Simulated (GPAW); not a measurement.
# Calculated records

```json
{"subject": "Geometry or basis: what sets the conductance of an In chain with one Li atom in line", "lattice_ang": [[9.0, 0.0, 0.0], [0.0, 9.0, 0.0], [0.0, 0.0, 38.206]], "atoms": [["In", 0.5, 0.5, 0.0386], ["In", 0.5, 0.5, 0.1158], ["In", 0.5, 0.5, 0.193], ["In", 0.5, 0.5, 0.2702], ["In", 0.5, 0.5, 0.3475], ["In", 0.5, 0.5, 0.4235], ["Li", 0.5, 0.5, 0.5], ["In", 0.5, 0.5, 0.5765], ["In", 0.5, 0.5, 0.6525], ["In", 0.5, 0.5, 0.7298], ["In", 0.5, 0.5, 0.807], ["In", 0.5, 0.5, 0.8842], ["In", 0.5, 0.5, 0.9614]], "method": "GPAW LCAO, PAW setups; Landauer transmission from Green's functions with principal layers (ASE), zero bias (and 2 further levels or steps)", "program": "GPAW 26.7.0", "settings_of_one_run": "DZP basis, PBE, grid spacing 0.2 Å, smearing width 0.1 eV, energies (-2, 2, 0.025) eV, broadening 0.0001 eV, 1×1×2 SCF mesh, 13 k-points along the leads, period 8.85 Å, temperature 300 K, bias (0.1, 0.2, 0.5, 1, 1.5, 2) V", "cost": "7 runs, 9.7 min in all on 1 thread of Arm Neoverse V1, shared host (the runs of this entry)", "notes": "The leads kept an estimated spacing and the cell its length, so the junction may be under some tension or compression. The geometry comes from the orbital basis, which tends to overbind, and kept the symmetry of the start, so a structure of lower symmetry may lie lower. The run had no spin polarisation, so a magnetic state, which chains and small molecules with open shells often have, wasn’t tested. Spin-orbit coupling is left out, which matters for the heavy atoms here. The currents use the zero-bias T(E) throughout, which holds only while the bias is small against the distance to the nearest feature.", "results": {"conductance": "0.535 G₀", "transmission_at_the_fermi_level_mean_of_the_spins": "0.547", "open_channels_of_the_lead_there": "3"}}
```

[Logs are printed without paths, hosts, clocks, repeated set-up lines and the standing remarks that a program may print on its own settings, such as how far it seeks lower states.]

[Hosts, paths, dates, database ids (printed as entryN), source tags and the programs' standing remarks are cut or masked in the printed files.]
